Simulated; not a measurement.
**How fast states decay through BaTeCO2**

Aim: relax a made-up compound, BaTeCO2, and see how good a tunnel barrier it would be. It is built by putting Te for part of the O in the BaCO3 structure of space group R3m, with the volume rescaled by atomic radii. The parent structure comes from the Materials Project.

Calculated with an electronic-structure code; PBE DFT, plane waves, PAW files, in the first sound run; inputs show where later runs differ.

Most raw output is cut from this account.

The structure was built from a prototype and need not be the compound's stable phase.

## 1. The starting structure

It takes space group Cm (No. 8, monoclinic). Conventional cell: a = 7.266 Å, b = 5.783 Å, c = 4.643 Å, α = 90.00°, β = 106.67°, γ = 90.00°. Nearest to Ba lie 6 O at 2.96 to 3.07 Å and 3 Te at 2.96 to 3.07 Å. Nearest to C lie 2 O at 1.39 Å and 1 Te at 1.39 Å. Nearest to O lie 1 C at 1.39 Å and 1 Te at 2.40 Å and 3 Ba at 2.96 to 3.07 Å. Nearest to Te lie 1 C at 1.39 Å. It derives from BaCO3. Te for part of the O in the BaCO3 structure of space group R3m. Farther neighbours and most contacts between anions are not listed.

## 2. Relaxing the new crystal

The substituted atoms don't fit the parent's cell, so cell and atoms relax together. A small smearing keeps the run stable in case the gap closes on the way.

input.yaml reads:

```yaml
crystal:
  lattice:
    - [2.891335461, 1.6693133067, 3.226931742]
    - [-2.891335461, 1.6693133067, 3.226931742]
    - [0.0, -3.3386266135, 3.226931742]
  atoms:
    - { symbol: Ba, position: [0.02737796, 0.02737796, 0.02737796] }
    - { symbol: C, position: [0.46735411, 0.46735411, 0.46735411] }
    - { symbol: O, position: [0.18721907, 0.60302492, 0.60302492] }
    - { symbol: Te, position: [0.60302492, 0.18721907, 0.60302492] }
    - { symbol: O, position: [0.60302492, 0.60302492, 0.18721907] }
kpoints:
  mp_grid: { grid: [6, 6, 6] }
scf:
  occupations: { method: gaussian, width: 0.03 }
hamiltonian:
  xc: pbe
output:
  forces: true
  stress: true
relax:
  f_tol: 0.02
  max_steps: 60
  cell: {}
```

Launch:

```
> dft run input.yaml --threads 2 --pin off --max-ram 4096MiB --backend cpu --events-out ev --progress --plain --runs-dir out
```

The job ended after 2.5 min (2 threads of AMD EPYC 9R45, shared host; peak memory 0.56 GiB; 4.9 min of CPU time).

Step by step (22 of 44):

| step | energy less that of the first step (eV) | largest force component (eV/Å) | pressure (GPa) | volume (Å³) |
| --- | --- | --- | --- | --- |
| 1 | 0.0000 | 53.7474 | 56.94 | 93.45 |
| 3 | -13.7004 | 6.0366 | 4.11 | 111.05 |
| 5 | -14.6562 | 1.0531 | 0.52 | 116.71 |
| 7 | -14.7954 | 0.3309 | -0.01 | 117.99 |
| 9 | -14.7993 | 0.0732 | 0.18 | 118.11 |
| 11 | -14.8003 | 0.0198 | -0.07 | 118.67 |
| 13 | -14.8007 | 0.0145 | 0.01 | 118.49 |
| 15 | -15.0535 | 0.2877 | 1.26 | 122.28 |
| 17 | -15.0657 | 0.2330 | -0.08 | 127.70 |
| 19 | -15.0724 | 0.0903 | 0.10 | 126.74 |
| 21 | -15.0722 | 0.0803 | -0.02 | 127.11 |
| 24 | -15.0716 | 0.0343 | -0.04 | 127.56 |
| 26 | -15.0721 | 0.1154 | 0.04 | 127.12 |
| 28* | -15.1017 | 0.0072 | 0.11 | 127.42 |
| 30 | -15.1041 | 0.2016 | -0.12 | 128.47 |
| 32 | -15.1050 | 0.0560 | 0.06 | 128.62 |
| 34 | -15.1033 | 0.1178 | -0.04 | 128.91 |
| 36 | -15.1048 | 0.0090 | 0.01 | 128.88 |
| 38 | -15.1097 | 0.0309 | 0.05 | 129.12 |
| 40 | -15.1097 | 0.0313 | 0.00 | 129.42 |
| 42 | -15.1099 | 0.0310 | 0.02 | 129.32 |
| 44* | -15.1113 | 0.0084 | 0.01 | 129.42 |

Relaxation steps marked * repeat the geometry before them on a plane-wave basis chosen anew for their cell, so energy and pressure can jump there. Other such steps can lie between the rows shown. Relaxation steps 26, 34, 42 were tried and not accepted.

The run keeps the 2 symmetry operations that it works with, so distortions that break them were not tested.

| cell as run | before | after | change |
| --- | --- | --- | --- |
| a (Å) | 4.643 | 4.911 | +5.8 % |
| b (Å) | 4.643 | 5.762 | +24.1 % |
| c (Å) | 4.643 | 4.911 | +5.8 % |
| α (°) | 77.03 | 78.83 | +2.3 % |
| β (°) | 77.03 | 73.67 | -4.4 % |
| γ (°) | 77.03 | 78.83 | +2.3 % |
| volume (Å³/atom) | 18.69 | 25.88 | +38.5 % |

The atoms that moved most (Å, as changes of fractional coordinates times the final cell):

| atom | dx | dy | dz | length |
| --- | --- | --- | --- | --- |
| Ba1 | 0.716 | -0.413 | -0.429 | 0.931 |
| C2 | -0.388 | 0.224 | 0.131 | 0.466 |
| O5 | -0.225 | 0.007 | 0.132 | 0.261 |
| O3 | -0.119 | 0.192 | 0.132 | 0.261 |
| Te4 | 0.016 | -0.009 | 0.034 | 0.039 |

Final coordinates:

```xyz
5
Lattice="3.0501 1.6390 3.4832 -3.7307 2.1539 3.8267 0.1056 -3.4610 3.4832" Properties=species:S:1:pos:R:3 pbc="T T T"
Ba    0.7000   -0.4041   -0.1331
C    -0.6562    0.3789    5.1750
O    -1.7339   -0.2898    5.1922
Te    1.2206   -0.7047    4.9511
O    -0.6160    1.6465    5.1922
```

This step gave:

```
free energy  : -14317.8260 eV
Fermi energy : 5.724 eV
pressure     : 0.006417 GPa
```

The largest force component on a free atom ends at 0.0084 eV/Å.

## 3. The bulk crystal and its band edges

The energy window and the wavevectors of the next steps follow from the band edges, so these are searched first, off the mesh as well.

input.yaml reads:

```yaml
crystal:
  lattice:
    - [3.0500956759, 1.6390386044, 3.4832339697]
    - [-3.730679489, 2.1539088072, 3.8266922517]
    - [0.1055987687, -3.4609796415, 3.4832339697]
  atoms:
    - { symbol: Ba, position: [0.0573269236, -0.1391430977, 0.0573269236] }
    - { symbol: C, position: [0.4412163748, 0.5491167622, 0.4412163748] }
    - { symbol: O, position: [0.2009227716, 0.6454790136, 0.5805844238] }
    - { symbol: Te, position: [0.6079504862, 0.1870692883, 0.6079504862] }
    - { symbol: O, position: [0.5805844238, 0.6454790136, 0.2009227716] }
kpoints:
  mp_grid: { grid: [6, 6, 6] }
  band_path: { path: [VBM, CBM], npoints: 30 }
scf:
  occupations: { method: fixed }
hamiltonian:
  xc: pbe
output:
  eigenvalues: true
  write_potential: true
  write_density: true
  volumetric_format: npy
  elf: true
```

Run time: 13 s. Hardware: 2 threads; peak memory 0.53 GiB; 25 s of CPU time.

This step gave:

```
free energy         : -14317.8261 eV
Fermi energy        : 4.550 eV
gap on the k-mesh   : 2.349 eV
gap on path         : 2.349 eV, by band count; negative where bands overlap
direct gap on path  : 2.349 eV
edge places on path : 0, 0 1/A along the path
```

Levels at VBM (eV): -6.72, -6.06, -5.92, -2.96, -2.16, -1.21, -0.25, 0.00, 2.35, 3.42, 3.57, 4.33, 5.26.

Electrostatic potential energy in the bc plane of the cell as run, not the conventional one, at fractional x = 0.581, with atoms of Te and O within 0.2 Å of it. With pseudopotentials it is smooth inside the atoms' cores, unlike the true potential.

Values in eV, 13 rows by 16 columns, each cell a mean:
```
  8   8   8   8   9  10  10  10  10  10   9   9   9   9   8   8
  6   3   1   2   6   8   9  10  10  10   9   9   9   8   8   7
  0 -10 -11 -10  -7   3   7   9   9   9   9   9   9   8   8   6
 -8  -7  11  13  -3  -9   4   8   9   9   9   9   9   8   7   5
 -9   1  19  19  15 -12  -1   6   7   8   8   9   9   9   8   5
 -4  -7  13  19  15 -12  -4   3   3   5   7   8   9   9   8   6
  4  -7  -7   0  -6 -12  -2  -1  -6  -3   4   7   8   9   9   8
  8   4  -2  -7  -7  -1   2  -2 -11 -10   0   6   8   9   9   9
  9   8   7   6   5   6   6   2  -5 -17 -17  -3   7   9   9   9
  9   9   9   9   9   9   8   7  -4 -26 -26 -24   0   8   9   9
  9   9   9  10  10  10  10   9   1 -23 -26 -26  -6   8   9   9
  9   9   9  10  10  10  10  10   8  -4 -19 -17   2   8   9   9
  9   9   9  10  10  10  10  10  10   9   7   7   8   9   9   8
```
Columns run along b (5.8 Å; values clipped at the 3rd and 97th percentile), rows up along c (4.9 Å). Atoms in or near the plane, at fractional coordinates: Te at (0.19, 0.61), O at (0.65, 0.20).

Valence density in the bc plane of the cell as run, not the conventional one, at fractional x = 0.581, with atoms of Te and O within 0.2 Å of it. It is the smooth field of the valence electrons, not physical close to the nuclei.

Ten steps, logarithmic in the rise over the least value, from '0' (0 e/Å³) to '9' (13 e/Å³), each cell a mean:
```
0111000000000000
1222210000000001
2344321000000001
3588632100000001
3699843210000001
3589853321100001
2356643333210001
1233323344321000
0111112345642100
0000001247874100
0000000147875200
0000000024664200
0000000002332100
```
Columns run along b (5.8 Å), rows up along c (4.9 Å). Atoms in or near the plane, at fractional coordinates: Te at (0.19, 0.61), O at (0.65, 0.20).

ELF in the bc plane of the cell as run, not the conventional one, at fractional x = 0.581, with atoms of Te and O within 0.2 Å of it. It is the smooth field of the valence electrons, not physical close to the nuclei.

Ten even steps from '_' (0.00) to '@' (0.84), each cell a mean:
```
**%%@@@@%%++..____::----::____::
##%%%%@@@@%%++..____________..++
##******##%%##--____________--**
**==::..==++**==::________..==##
**--____..==****==::..____..++##
##++..__..==**%%##++::______==%%
%%##++----==##@@%%**==::____::##
%%@@%%**++++**##**####==::____==
++%%@@%%**==--==**%%%%%%**::__..
..--++++==....--##%%++%%@@++..__
____......____--%%%%++%%@@##::__
______________::##@@@@@@@@**..__
::======::______--##%%%%##--____
```
Columns run along b (5.8 Å), rows up along c (4.9 Å). Atoms in or near the plane, at fractional coordinates: Te at (0.19, 0.61), O at (0.65, 0.20).

The searched edges give 2.35 eV, as on the mesh.

## 4. Decaying states in the gap, plane (100), k-mesh 6×4×6

This step: PBE DFT, plane waves, PAW files; complex bands by layer matching along the plane's normal.

The same crystal is laid in a cell whose first two vectors span the (100) plane (indices of the standard conventional cell, whose axes can be ordered otherwise than in the bulk input). At fixed energy and wavevector in the plane the solver finds all kz, real and complex. A few wavevectors are listed, (0, 0) and (0.5, 0) in units of the plane's reciprocal vectors; the slowest state needn't be among them.

input.yaml reads:

```yaml
crystal:
  lattice:
    - [5.888993814, 0.0, 0.0]
    - [0.0, 5.76201928, 0.0]
    - [2.944496907, 0.951172581, 3.81413932]
  atoms:
    - { symbol: Ba, position: [0.9426730764, 0.8608569023, 0.1146538472] }
    - { symbol: C, position: [0.5587836252, 0.5491167622, 0.8824327496] }
    - { symbol: O, position: [0.4194155762, 0.6454790136, 0.7815071954] }
    - { symbol: Te, position: [0.3920495138, 0.1870692883, 0.2159009724] }
    - { symbol: O, position: [0.7990772284, 0.6454790136, 0.7815071954] }
kpoints:
  mp_grid: { grid: [6, 4, 6] }
scf:
  occupations: { method: fixed }
hamiltonian:
  xc: pbe
output:
  eigenvalues: true
  transmission:
    leads: [[0, 0]]
    kpoints: [[0.0, 0.0], [0.5, 0.0]]
    e_range: [-1.0, 3.35]
    de: 0.11
```

Wall time 22 s (2 threads); peak memory 0.83 GiB.

Numbers from this step:

* level to which the leads are filled: 1.174 eV from the Fermi level
* decay constant at the filling level, zone centre: 0.3319 Å⁻¹
* decay constant at the filling level, slowest listed point: 0.3319 Å⁻¹

K parallel (0, 0); values up to 1.5 1/Å, a degenerate pair printed once or twice; energies at which all values exceed this have no row. Table of Im kz of the slowest decaying states by energy, zero at the highest filled level on the SCF mesh:

| energy (eV) | decay 1 (Å⁻¹) | decay 2 (Å⁻¹) | decay 3 (Å⁻¹) | decay 4 (Å⁻¹) |
| --- | --- | --- | --- | --- |
| -1.00 | 0.134 | 0.173 | 0.564 | 0.574 |
| -0.78 | 0.233 | 0.435 | 0.559 | 0.681 |
| -0.56 | 0.154 | 0.270 | 0.555 | 0.721 |
| -0.34 | 0.295 | 0.558 | 0.755 | 0.823 |
| -0.12 | 0.229 | 0.309 | 0.565 | 0.783 |
| -0.01 | 0.307 | 0.570 | 0.794 | 0.798 |
| 0.10 | 0.179 | 0.334 | 0.575 | 0.790 |
| 0.32 | 0.292 | 0.343 | 0.395 | 0.589 |
| 0.54 | 0.344 | 0.351 | 0.434 | 0.610 |
| 0.76 | 0.344 | 0.387 | 0.454 | 0.657 |
| 0.98 | 0.340 | 0.411 | 0.462 | 0.641 |
| 1.20 | 0.332 | 0.427 | 0.461 | 0.605 |
| 1.31 | 0.326 | 0.432 | 0.458 | 0.591 |
| 1.53 | 0.309 | 0.439 | 0.447 | 0.563 |
| 1.75 | 0.282 | 0.431 | 0.442 | 0.535 |
| 1.97 | 0.239 | 0.413 | 0.440 | 0.506 |
| 2.19 | 0.166 | 0.392 | 0.435 | 0.474 |
| 2.41 | 0.371 | 0.427 | 0.435 | 0.646 |
| 2.63 | 0.350 | 0.383 | 0.415 | 0.614 |
| 2.85 | 0.286 | 0.330 | 0.400 | 0.574 |
| 3.07 | 0.146 | 0.355 | 0.379 | 0.380 |
| 3.29 | 0.141 | 0.241 | 0.355 | 0.387 |

K parallel (0.5, 0); values up to 1.5 1/Å, a degenerate pair printed once or twice; energies at which all values exceed this have no row. Table of Im kz of the slowest decaying states by energy, zero at the highest filled level on the SCF mesh:

| energy (eV) | decay 1 (Å⁻¹) | decay 2 (Å⁻¹) | decay 3 (Å⁻¹) | decay 4 (Å⁻¹) |
| --- | --- | --- | --- | --- |
| -1.00 | 0.220 | 0.465 | 0.666 | 1.11 |
| -0.78 | 0.258 | 0.304 | 0.667 | 1.11 |
| -0.56 | 0.350 | 0.672 | 1.10 | 1.32 |
| -0.34 | 0.423 | 0.683 | 1.09 | 1.33 |
| -0.12 | 0.453 | 0.696 | 1.07 | 1.35 |
| -0.01 | 0.0451 | 0.460 | 0.702 | 1.04 |
| 0.10 | 0.167 | 0.464 | 0.709 | 1.03 |
| 0.32 | 0.265 | 0.468 | 0.721 | 1.00 |
| 0.54 | 0.320 | 0.467 | 0.730 | 0.978 |
| 0.76 | 0.357 | 0.464 | 0.738 | 0.958 |
| 0.98 | 0.382 | 0.459 | 0.744 | 0.939 |
| 1.20 | 0.398 | 0.452 | 0.748 | 0.920 |
| 1.31 | 0.404 | 0.448 | 0.749 | 0.911 |
| 1.53 | 0.412 | 0.437 | 0.750 | 0.893 |
| 1.75 | 0.415 | 0.424 | 0.751 | 0.873 |
| 1.97 | 0.408 | 0.414 | 0.750 | 0.852 |
| 2.19 | 0.388 | 0.408 | 0.749 | 0.827 |
| 2.41 | 0.363 | 0.398 | 0.751 | 0.798 |
| 2.63 | 0.329 | 0.382 | 0.761 | 0.783 |
| 2.85 | 0.279 | 0.356 | 0.714 | 0.748 |
| 3.07 | 0.169 | 0.304 | 0.648 | 0.708 |
| 3.29 | 0.274 | 0.529 | 0.659 | 0.859 |

At the listed wavevectors the last open channel is at -0.01 eV and the next at +2.41 eV on the grid. At +1.20 eV, the grid energy nearest the filling level (the middle of the gap on the SCF mesh), the slowest state at the listed wavevectors decays with κ = 0.332 Å⁻¹, its amplitude falling by e over 3.0 Å. Through 1 nm of this crystal that state's transmission falls by exp(−2 × 0.332 Å⁻¹ × 10 Å) = 0.0013.

## 5. Decay over the two-dimensional zone

The listed points could miss the slowest state, so one energy near mid-gap is solved on a mesh of 8×8.

Changes to input.yaml since step 4:

```diff
@@ -19,6 +19,2 @@
   eigenvalues: true
-  transmission:
-    leads: [[0, 0]]
-    kpoints: [[0.0, 0.0], [0.5, 0.0]]
-    e_range: [-1.0, 3.35]
-    de: 0.11
+  transmission: { leads: [[0, 0]], kmesh: [8, 8], e_range: [1.17, 1.18], de: 0.05 }
```

It took 21 s on 2 threads; peak memory 0.97 GiB.

This step gave:

```
least decay constant on the mesh : 0.3333 Å⁻¹
```

Slowest decay constant (1/Å; 0 where a channel is open) over k1 and k2. At 1.1700 eV from the Fermi level.

Values, 8 rows by 8 columns:
```
0.425 0.401 0.433 0.416 0.411 0.416 0.433 0.401
0.431 0.413 0.394 0.382 0.372 0.382 0.394 0.413
0.405 0.404 0.385 0.360 0.346 0.360 0.385 0.404
0.397 0.399 0.380 0.350 0.333 0.350 0.380 0.399
0.405 0.404 0.385 0.360 0.346 0.360 0.385 0.404
0.431 0.413 0.394 0.382 0.372 0.382 0.394 0.413
0.425 0.401 0.433 0.416 0.411 0.416 0.433 0.401
0.405 0.433 0.446 0.453 0.423 0.453 0.446 0.433
```
Columns: k1 (b1) from -0.5 to 0.375; rows upwards: k2 (b2) from -0.5 to 0.375.

The least value on the mesh is 0.333 Å⁻¹ at +1.17 eV. At that energy the listed points give about 0.333 Å⁻¹ by interpolation, so the mesh holds no clearly slower state.

## 6. Complex bands, plane (010), k-mesh 8×4×8

The same for the (010) plane, at (0, 0) and (0.5, 0), to see how the decay depends on direction.

input.yaml reads:

```yaml
crystal:
  lattice:
    - [7.86190512, 0.0, 0.0]
    - [1.394235791, 5.590793571, 0.0]
    - [3.93095256, 0.0, 2.944496907]
  atoms:
    - { symbol: Ba, position: [0.0573269236, 0.8608569023, 0.0] }
    - { symbol: C, position: [0.4412163748, 0.5491167622, 0.0] }
    - { symbol: O, position: [0.2009227716, 0.6454790136, 0.3796616522] }
    - { symbol: Te, position: [0.6079504862, 0.1870692883, 0.0] }
    - { symbol: O, position: [0.5805844238, 0.6454790136, 0.6203383478] }
kpoints:
  mp_grid: { grid: [8, 4, 8] }
scf:
  occupations: { method: fixed }
hamiltonian:
  xc: pbe
output:
  eigenvalues: true
  transmission:
    leads: [[0, 0]]
    kpoints: [[0.0, 0.0], [0.5, 0.0]]
    e_range: [-1.0, 3.35]
    de: 0.11
```

Wall time 29 s (2 threads); peak memory 1.2 GiB.

Numbers from this step:

```yaml
decay_constant_at_the_filling_level_zone_centre: 0.3006 Å⁻¹
decay_constant_at_the_filling_level_slowest_listed_point: 0.3006 Å⁻¹
```

K parallel (0, 0); values up to 1.5 1/Å, a degenerate pair printed once or twice; energies at which all values exceed this have no row. Im kz of the slowest decaying states against energy, zero at the highest filled level on the SCF mesh:

| energy (eV) | decay 1 (Å⁻¹) | decay 2 (Å⁻¹) | decay 3 (Å⁻¹) | decay 4 (Å⁻¹) |
| --- | --- | --- | --- | --- |
| -1.00 | 0.180 | 0.368 | 0.375 | 0.479 |
| -0.78 | 0.315 | 0.377 | 0.492 | 0.528 |
| -0.67 | 0.261 | 0.371 | 0.495 | 0.535 |
| -0.45 | 0.242 | 0.344 | 0.493 | 0.547 |
| -0.34 | 0.306 | 0.354 | 0.485 | 0.553 |
| -0.12 | 0.318 | 0.362 | 0.423 | 0.424 |
| -0.01 | 0.378 | 0.416 | 0.451 | 0.566 |
| 0.21 | 0.207 | 0.399 | 0.477 | 0.498 |
| 0.32 | 0.236 | 0.406 | 0.495 | 0.519 |
| 0.54 | 0.270 | 0.415 | 0.515 | 0.536 |
| 0.76 | 0.289 | 0.420 | 0.521 | 0.537 |
| 0.87 | 0.294 | 0.420 | 0.520 | 0.537 |
| 1.09 | 0.300 | 0.419 | 0.512 | 0.537 |
| 1.20 | 0.301 | 0.418 | 0.506 | 0.536 |
| 1.42 | 0.298 | 0.412 | 0.489 | 0.531 |
| 1.53 | 0.295 | 0.408 | 0.478 | 0.528 |
| 1.75 | 0.283 | 0.396 | 0.453 | 0.519 |
| 1.97 | 0.259 | 0.380 | 0.423 | 0.506 |
| 2.08 | 0.236 | 0.370 | 0.408 | 0.499 |
| 2.30 | 0.111 | 0.307 | 0.342 | 0.466 |
| 2.41 | 0.286 | 0.322 | 0.469 | 0.475 |
| 2.63 | 0.253 | 0.262 | 0.443 | 0.461 |
| 2.74 | 0.212 | 0.237 | 0.428 | 0.444 |
| 2.96 | 0.200 | 0.392 | 0.411 | 0.474 |
| 3.07 | 0.177 | 0.372 | 0.394 | 0.451 |
| 3.29 | 0.112 | 0.327 | 0.359 | 0.392 |

K parallel (0, 0). Re kz of states that move upwards against energy, zero at the highest filled level on the SCF mesh:

| energy (eV) | channel 1 (Å⁻¹) | channel 2 (Å⁻¹) |
| --- | --- | --- |
| -1.00 | - | - |
| -0.78 | -0.797 | - |
| -0.56 | -0.600 | - |
| -0.34 | -0.452 | -0.278 |
| -0.23 | -0.339 | - |
| -0.01 | -0.0551 | - |
| 0.21 | - | - |
| 0.43 | - | - |
| 0.65 | - | - |
| 0.87 | - | - |
| 1.09 | - | - |
| 1.20 | - | - |
| 1.42 | - | - |
| 1.64 | - | - |
| 1.86 | - | - |
| 2.08 | - | - |
| 2.30 | - | - |
| 2.52 | 0.220 | - |
| 2.63 | 0.287 | - |
| 2.85 | 0.397 | - |
| 3.07 | -0.840 | 0.503 |
| 3.29 | -0.698 | 0.621 |

(Part 1 of 2 ends here.)

[Logs are printed without paths, hosts, clocks, repeated set-up lines and the standing remarks that a program may print on its own settings, such as how far it seeks lower states.]

[Hosts, paths, dates, database ids (printed as entryN), source tags and the programs' standing remarks are cut or masked in the printed files.]
